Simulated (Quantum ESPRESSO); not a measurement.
# Simulated XPS, UPS and emission spectra of MnO2, part 8 of 28

What would valence photoemission of MnO2 look like, and what sets its shape?

Quantum ESPRESSO 7.5; DFT, PBE, plane waves, ultrasoft GBRV pseudopotentials, scalar-relativistic (the session's first sound run).

So far, absolute magnetization (μB): step 2 (the base run: self-consistent run) 6.19; step 6 (PBE+U ultrasoft GBRV) 6.87.

## 9. With a Hubbard U: bands

Level of this step: DFT, PBE+U, plane waves, ultrasoft GBRV pseudopotentials, scalar-relativistic (Quantum ESPRESSO).

The bands are solved at chosen points on the fixed potential.

bands.in

```
&control
  calculation = 'bands'
  prefix = 'pes'
  outdir = './tmp'
  pseudo_dir = './pp'
  verbosity = 'high'
/
&system
  ibrav = 0
  nat = 6
  ntyp = 2
  ecutwfc = 40.0
  ecutrho = 200.0
  occupations = 'smearing'
  nbnd = 45
  smearing = 'fd'
  degauss = 0.00147
  nspin = 2
  starting_magnetization(1) = 0.267
/
&electrons
  conv_thr = 3.6e-08
  mixing_beta = 0.3
  electron_maxstep = 120
  diago_full_acc = .true.
/
ATOMIC_SPECIES
Mn 54.9380 mn_pbe_v1.5.uspp.F.UPF
O 15.9990 o_pbe_v1.2.uspp.F.UPF
CELL_PARAMETERS angstrom
 4.398300000 0.000000000 0.000000000
 0.000000000 4.398300000 0.000000000
 0.000000000 0.000000000 2.873000000
ATOMIC_POSITIONS crystal
Mn 0.500000000 0.500000000 0.500000000
Mn 0.000000000 0.000000000 0.000000000
O 0.805150000 0.194850000 0.500000000
O 0.694850000 0.694850000 0.000000000
O 0.194850000 0.805150000 0.500000000
O 0.305150000 0.305150000 0.000000000
K_POINTS crystal
93
 0.00000000 0.00000000 0.00000000 1
 0.00000000 0.05000000 0.00000000 1
 0.00000000 0.10000000 0.00000000 1
 0.00000000 0.15000000 0.00000000 1
 0.00000000 0.20000000 0.00000000 1
 0.00000000 0.25000000 0.00000000 1
 ! [... 85 more points ...]
 0.50000000 0.50000000 0.45000000 1
 0.50000000 0.50000000 0.50000000 1
HUBBARD (ortho-atomic)
U Mn-3d 3.9
```

Command:

```sh
$ OMP_NUM_THREADS=1 mpirun -n 4 pw.x -nk 4 -in bands.in > bands.out
```

The program printed:

```text
[banner, memory and clock lines left out]
Program PWSCF v.7.5 starts

          URL

     Atomic positions and unit cell read from directory:
     ./tmp/pes.save/

     Message from routine setup:
     using ibrav=0 with symmetry is DISCOURAGED, use correct ibrav instead

     G-vector sticks info

     bravais-lattice index     =            0
     lattice parameter (alat)  =       8.3116  a.u.
     unit-cell volume          =     375.0610 (a.u.)^3
     number of atoms/cell      =            6
     number of atomic types    =            2
     number of electrons       =        54.00
     number of Kohn-Sham states=           45
     kinetic-energy cutoff     =      40.0000  Ry
     charge density cutoff     =     200.0000  Ry
     Exchange-correlation= SLA  PW   PBE  PBE
                           (   1   4   3   4   0   0   0)
     Hubbard projectors: ortho-atomic
     Hubbard parameters of DFT+U (Dudarev formulation) in eV:
     U(Mn-3d) =  3.9000

     Internal variables: lda_plus_u =T, lda_plus_u_kind = 0

     Internal variables: orbital_resolved =F, hub_pot_fix =F, apply_U = F

     celldm(1)=   8.311582  celldm(2)=   0.000000  celldm(3)=   0.000000
     celldm(4)=   0.000000  celldm(5)=   0.000000  celldm(6)=   0.000000

     crystal axes: (cart. coord. in units of alat)
               a(1) = (   1.000000   0.000000   0.000000 )
               a(2) = (   0.000000   1.000000   0.000000 )
               a(3) = (   0.000000   0.000000   0.653207 )

     reciprocal axes: (cart. coord. in units 2 pi/alat)
               b(1) = (  1.000000  0.000000  0.000000 )
               b(2) = (  0.000000  1.000000  0.000000 )
               b(3) = (  0.000000  0.000000  1.530908 )

     PseudoPot. # 1 for Mn read from file:
     ./pp/mn_pbe_v1.5.uspp.F.UPF
     Pseudo is Ultrasoft + core correction, Zval = 15.0
     Generated by new atomic code, or converted to UPF format
     Using radial grid of  859 points,  6 beta functions with:
                l(1) =   0
                l(2) =   0
                l(3) =   1
                l(4) =   1
                l(5) =   2
                l(6) =   2
     Q(r) pseudized with  8 coefficients,  rinner =    0.950   0.950   0.950
                                                       0.950   0.950

     PseudoPot. # 2 for O  read from file:
     ./pp/o_pbe_v1.2.uspp.F.UPF
     Pseudo is Ultrasoft + core correction, Zval =  6.0
     Generated by new atomic code, or converted to UPF format
     Using radial grid of  737 points,  5 beta functions with:
                l(1) =   0
                l(2) =   0
                l(3) =   1
                l(4) =   1
                l(5) =   2
     Q(r) pseudized with  8 coefficients,  rinner =    0.900   0.900   0.900
                                                       0.900   0.900

     atomic species   valence    mass     pseudopotential
     Mn               15.00    54.93800     Mn( 1.00)
     O                 6.00    15.99900     O ( 1.00)

     Starting magnetic structure
     atomic species   magnetization
     Mn              0.267
     O               0.000

     16 Sym. Ops., with inversion, found ( 8 have fractional translation)

                                    s                        frac. trans.

      isym =  1     identity

 cryst.   s( 1) = (     1          0          0      )
                  (     0          1          0      )
                  (     0          0          1      )

 cart.    s( 1) = (  1.0000000  0.0000000  0.0000000 )
                  (  0.0000000  1.0000000  0.0000000 )
                  (  0.0000000  0.0000000  1.0000000 )

      isym =  2     180 deg rotation - cart. axis [0,0,1]

 cryst.   s( 2) = (    -1          0          0      )
                  (     0         -1          0      )
                  (     0          0          1      )

 cart.    s( 2) = ( -1.0000000  0.0000000  0.0000000 )
                  (  0.0000000 -1.0000000  0.0000000 )
                  (  0.0000000  0.0000000  1.0000000 )

      isym =  3     180 deg rotation - cart. axis [0,1,0]

 cryst.   s( 3) = (    -1          0          0      )    f =(  0.5000000 )
                  (     0          1          0      )       (  0.5000000 )
                  (     0          0         -1      )       (  0.5000000 )

 cart.    s( 3) = ( -1.0000000  0.0000000  0.0000000 )    f =(  0.5000000 )
                  (  0.0000000  1.0000000  0.0000000 )       (  0.5000000 )
                  (  0.0000000  0.0000000 -1.0000000 )       (  0.3266035 )

      isym =  4     180 deg rotation - cart. axis [1,0,0]

 cryst.   s( 4) = (     1          0          0      )    f =(  0.5000000 )
                  (     0         -1          0      )       (  0.5000000 )
                  (     0          0         -1      )       (  0.5000000 )

 cart.    s( 4) = (  1.0000000  0.0000000  0.0000000 )    f =(  0.5000000 )
                  (  0.0000000 -1.0000000  0.0000000 )       (  0.5000000 )
                  (  0.0000000  0.0000000 -1.0000000 )       (  0.3266035 )

      isym =  5     180 deg rotation - cart. axis [1,1,0]

 cryst.   s( 5) = (     0          1          0      )
                  (     1          0          0      )
                  (     0          0         -1      )

 cart.    s( 5) = (  0.0000000  1.0000000  0.0000000 )
                  (  1.0000000  0.0000000  0.0000000 )
                  (  0.0000000  0.0000000 -1.0000000 )

      isym =  6     180 deg rotation - cart. axis [1,-1,0]

 cryst.   s( 6) = (     0         -1          0      )
                  (    -1          0          0      )
                  (     0          0         -1      )

 cart.    s( 6) = (  0.0000000 -1.0000000  0.0000000 )
                  ( -1.0000000  0.0000000  0.0000000 )
                  (  0.0000000  0.0000000 -1.0000000 )

      isym =  7      90 deg rotation - cart. axis [0,0,-1]

 cryst.   s( 7) = (     0         -1          0      )    f =(  0.5000000 )
                  (     1          0          0      )       (  0.5000000 )
                  (     0          0          1      )       (  0.5000000 )

 cart.    s( 7) = (  0.0000000  1.0000000  0.0000000 )    f =(  0.5000000 )
                  ( -1.0000000  0.0000000  0.0000000 )       (  0.5000000 )
                  (  0.0000000  0.0000000  1.0000000 )       (  0.3266035 )

      isym =  8      90 deg rotation - cart. axis [0,0,1]

 cryst.   s( 8) = (     0          1          0      )    f =(  0.5000000 )
                  (    -1          0          0      )       (  0.5000000 )
                  (     0          0          1      )       (  0.5000000 )

 cart.    s( 8) = (  0.0000000 -1.0000000  0.0000000 )    f =(  0.5000000 )
[...]
Dynamical RAM for      wfcinit/wfcrot:       2.25 MB

     Dynamical RAM for           addusdens:      13.51 MB

     Check: negative core charge=   -0.000050
     Generating pointlists ...
     new r_m :   0.1763 (alat units)  1.4651 (a.u.) for type    1
     new r_m :   0.1763 (alat units)  1.4651 (a.u.) for type    2

     The potential is recalculated from file :
     ./tmp/pes.save/charge-density

     negative rho (up, down):  0.000E+00 5.986E-04

     HUBBARD ENERGY =    0.3570  (Ry)

     STARTING HUBBARD OCCUPATIONS:

     =================== HUBBARD OCCUPATIONS ===================
     ------------------------ ATOM    1 ------------------------
     Tr[ns(  1)] (up, down, total) =   4.04584  0.95083  4.99667
     Atomic magnetic moment for atom   1 =   3.09501
     SPIN  1
     eigenvalues:
       0.526  0.546  0.986  0.991  0.997
     eigenvectors (columns):
       0.000  0.528 -0.849 -0.000 -0.000
      -0.707  0.000  0.000 -0.707  0.000
      -0.707  0.000 -0.000  0.707 -0.000
       0.000  0.000  0.000 -0.000 -1.000
       0.000  0.849  0.528  0.000  0.000
     occupation matrix ns (before diag.):
       0.863 -0.000 -0.000  0.000 -0.197
      -0.000  0.759 -0.233  0.000  0.000
      -0.000 -0.233  0.759  0.000  0.000
       0.000  0.000  0.000  0.997 -0.000
      -0.197  0.000  0.000 -0.000  0.668
     SPIN  2
     eigenvalues:
       0.077  0.126  0.135  0.291  0.322
     eigenvectors (columns):
      -0.841 -0.000 -0.000  0.541 -0.000
      -0.000 -0.707  0.000 -0.000 -0.707
      -0.000  0.707  0.000 -0.000 -0.707
       0.000 -0.000 -1.000 -0.000 -0.000
[...]
occupation matrix ns (before diag.):
[...]
------------------------ ATOM    2 ------------------------
     Tr[ns(  2)] (up, down, total) =   4.04584  0.95083  4.99667
     Atomic magnetic moment for atom   2 =   3.09501
     SPIN  1
     eigenvalues:
[...]
eigenvectors (columns):
[...]
occupation matrix ns (before diag.):
[...]
SPIN  2
     eigenvalues:
[...]
eigenvectors (columns):
[...]
occupation matrix ns (before diag.):
[...]
Number of occupied Hubbard levels =    9.9933

     Atomic wfc used for Hubbard projectors are orthogonalized

     Starting wfcs are   42 randomized atomic wfcs +    3 random wfcs

     Band Structure Calculation
     Davidson diagonalization with overlap

     Computing kpt #:     1  of    47 on this pool

     Computing kpt #:     2  of    47 on this pool

     Computing kpt #:     3  of    47 on this pool

     Computing kpt #:     4  of    47 on this pool

     Computing kpt #:     5  of    47 on this pool

     Computing kpt #:     6  of    47 on this pool

     Computing kpt #:     7  of    47 on this pool

     Computing kpt #:     8  of    47 on this pool

     Computing kpt #:     9  of    47 on this pool

     Computing kpt #:    10  of    47 on this pool

     Computing kpt #:    11  of    47 on this pool

     Computing kpt #:    12  of    47 on this pool

     Computing kpt #:    13  of    47 on this pool

     Computing kpt #:    14  of    47 on this pool

     Computing kpt #:    15  of    47 on this pool

     Computing kpt #:    16  of    47 on this pool

[...]
Computing kpt #:    40  of    47 on this pool

     Computing kpt #:    41  of    47 on this pool

     Computing kpt #:    42  of    47 on this pool

     Computing kpt #:    43  of    47 on this pool

     Computing kpt #:    44  of    47 on this pool

     Computing kpt #:    45  of    47 on this pool

     Computing kpt #:    46  of    47 on this pool

     Computing kpt #:    47  of    47 on this pool

     ethr =  6.67E-11,  avg # of iterations = 26.8

     End of band structure calculation

 ------ SPIN UP ------------

          k = 0.0000 0.0000 0.0000 (  1583 PWs)   bands (ev):

   -71.7709 -71.7685 -40.4613 -40.4530 -40.4344 -40.4344 -40.3805 -40.3805
    -8.9944  -7.1479  -6.6640  -6.6640   2.1537   2.7820   3.0597   4.5213
     4.5213   5.7893   6.1507   6.1507   6.2012   6.9127   6.9418   6.9418
     7.4880   9.3777   9.5888   9.8987   9.8987  10.0217  10.4619  13.3636
    13.3636  13.9624  18.5830  21.8336  21.8336  24.2268  25.7441  25.9881
[...]
k = 0.0000 0.0500 0.0000 (  1597 PWs)   bands (ev):

   -71.7709 -71.7685 -40.4613 -40.4530 -40.4344 -40.4344 -40.3805 -40.3805
    -8.9845  -7.1572  -6.6698  -6.6651   2.1703   2.7886   3.0761   4.5252
     4.5274   5.7660   6.1248   6.1389   6.1852   6.7983   6.9675   7.0462
     7.5215   9.3783   9.5832   9.7178   9.8729  10.2274  10.4506  13.3572
    13.3599  13.9527  18.6203  21.8379  21.8452  24.2266  25.7382  26.0080
[...]
k = 0.0000 0.1000 0.0000 (  1601 PWs)   bands (ev):

   -71.7709 -71.7685 -40.4611 -40.4532 -40.4342 -40.4342 -40.3808 -40.3807
    -8.9549  -7.1863  -6.6855  -6.6683   2.2183   2.8076   3.1255   4.5366
     4.5455   5.6977   6.0548   6.1044   6.1463   6.6626   7.0338   7.1520
     7.6144   9.3790   9.5066   9.5788   9.7990  10.4172  10.5019  13.3389
    13.3490  13.9230  18.7297  21.8485  21.8813  24.2243  25.7227  26.0649
[...]
k = 0.0000 0.1500 0.0000 (  1603 PWs)   bands (ev):

   -71.7708 -71.7686 -40.4609 -40.4534 -40.4339 -40.4339 -40.3811 -40.3811
[...]
k = 0.0000 0.2000 0.0000 (  1599 PWs)   bands (ev):

[...]
k = 0.0000 0.2500 0.0000 (  1595 PWs)   bands (ev):

[...]
k = 0.0000 0.3000 0.0000 (  1619 PWs)   bands (ev):

[...]
k = 0.0000 0.3500 0.0000 (  1611 PWs)   bands (ev):

[...]
k = 0.0000 0.4000 0.0000 (  1616 PWs)   bands (ev):

[...]
k = 0.0000 0.4500 0.0000 (  1620 PWs)   bands (ev):

[...]
k = 0.0000 0.5000 0.0000 (  1628 PWs)   bands (ev):

[...]
k = 0.0500 0.5000 0.0000 (  1630 PWs)   bands (ev):

[...]
k = 0.1000 0.5000 0.0000 (  1616 PWs)   bands (ev):

[...]
k = 0.1500 0.5000 0.0000 (  1612 PWs)   bands (ev):

[...]
k = 0.2000 0.5000 0.0000 (  1620 PWs)   bands (ev):

[...]
k = 0.2500 0.5000 0.0000 (  1618 PWs)   bands (ev):

[...]
26.5976  26.8295  27.6690  27.6690  28.8840

          k = 0.0000 0.0000 0.7655 (  1602 PWs)   bands (ev):

[...]
26.6934  26.6934  27.5908  27.5908  29.3592

          k = 0.0000 0.0500 0.7655 (  1604 PWs)   bands (ev):

[...]
26.6840  26.6840  27.6238  27.6238  29.3212

          k = 0.0000 0.1000 0.7655 (  1600 PWs)   bands (ev):

[...]
26.6712  26.6712  27.6989  27.6989  29.2162

          k = 0.0000 0.1500 0.7655 (  1596 PWs)   bands (ev):

[...]
26.6750  26.6750  27.7691  27.7691  29.0658

          k = 0.0000 0.2000 0.7655 (  1600 PWs)   bands (ev):

[...]
26.6977  26.6977  27.7957  27.7957  28.8937

          k = 0.0000 0.2500 0.7655 (  1612 PWs)   bands (ev):

[...]
5.0472   5.0472   5.3669   5.3669   6.1567   6.1567   6.8574   6.8574
     7.2562   7.2562   9.1806   9.1806  10.1878  10.1878  10.9408  10.9408
    13.2818  13.2818  23.2941  23.2941  25.4879  25.4879  26.3517  26.3517
    26.7341  26.7341  27.7621  27.7621  28.7143

          k = 0.0000 0.3000 0.7655 (  1602 PWs)   bands (ev):

   -71.7611 -71.7611 -40.5630 -40.5630 -40.4152 -40.4152 -40.3755 -40.3755
    -7.2448  -7.2448  -6.9586  -6.9586   3.1518   3.1518   4.5049   4.5049
     5.0831   5.0831   5.4640   5.4640   6.1317   6.1317   6.8807   6.8807
     7.1565   7.1565   9.1733   9.1733  10.1945  10.1945  10.8073  10.8073
    13.4819  13.4819  23.2697  23.2697  25.3159  25.3159  26.5017  26.5017
    26.7788  26.7788  27.6776  27.6776  28.5300

          k = 0.0000 0.3500 0.7655 (  1592 PWs)   bands (ev):

[... further rows ...]
```

Elapsed: 32 s, on 4 MPI ranks of Arm Neoverse V2, shared host.

Electronic bands along the path, in eV, zero at the Fermi level; # counts the bands kept:

```
    point  up #17  up #18  up #19  up #20  down #9  down #10  down #11  down #12
        Γ   -0.57   -0.45   -0.01    2.90    -1.33     -0.58     -0.58      0.12
  halfway   -0.94   -0.27    0.92    2.77    -1.71     -1.58     -0.90     -0.17
        X   -0.77   -0.77    2.33    2.33    -2.41     -2.41     -0.77     -0.77
  halfway   -0.32   -0.32    1.89    1.89    -2.31     -2.31     -1.17     -1.17
        M   -0.10   -0.10    1.37    1.37    -2.09     -2.09     -1.58     -1.58
  halfway   -0.39   -0.20    0.91    2.69    -1.90     -1.88     -1.23     -0.45
        Γ   -0.57   -0.45   -0.01    2.90    -1.33     -0.58     -0.58      0.12
  halfway   -0.52   -0.52    0.47    2.04    -2.70     -1.66     -1.66     -0.47
        Z   -0.31   -0.31    1.26    1.26    -2.46     -2.46     -1.85     -1.85
  halfway   -0.28   -0.28    0.47    0.47    -2.14     -2.14     -1.75     -1.75
        R   -0.28   -0.28    0.10    0.10    -2.27     -2.27     -1.17     -1.17
  halfway   -0.34   -0.34    0.68    0.68    -1.70     -1.70     -1.07     -1.07
        A   -0.54   -0.54    1.84    1.84    -1.26     -1.26     -1.00     -1.00
  halfway   -0.48   -0.17    0.00    1.77    -1.89     -1.81     -1.73     -1.29
        Z   -0.31   -0.31    1.26    1.26    -2.46     -2.46     -1.85     -1.85
jump to X   -0.77   -0.77    2.33    2.33    -2.41     -2.41     -0.77     -0.77
  halfway   -0.60   -0.60    1.05    1.05    -2.35     -2.35     -0.93     -0.93
        R   -0.28   -0.28    0.10    0.10    -2.27     -2.27     -1.17     -1.17
jump to M   -0.10   -0.10    1.37    1.37    -2.09     -2.09     -1.58     -1.58
  halfway   -0.42   -0.42    1.88    1.88    -1.91     -1.91     -1.72     -1.72
        A   -0.54   -0.54    1.84    1.84    -1.26     -1.26     -1.00     -1.00
```

Of the bands kept, 2 cross the Fermi level on this path, both spins counted.

(Part 8 of 28 ends here.)

[Logs are printed without paths, hosts, clocks, repeated set-up lines and the standing remarks that a program may print on its own settings, such as how far it seeks lower states.]

[Hosts, paths, dates, database ids (printed as entryN), source tags and the programs' standing remarks are cut or masked in the printed files.]

[Maps of the electrostatic potential energy from the unnamed code leave out the sawtooth potential of an applied field or a dipole correction, so their vacuum need not be flat; work functions include it.]

[Peak lists hold at most the 14 tallest peaks of each spectrum; further lines can be left out.]
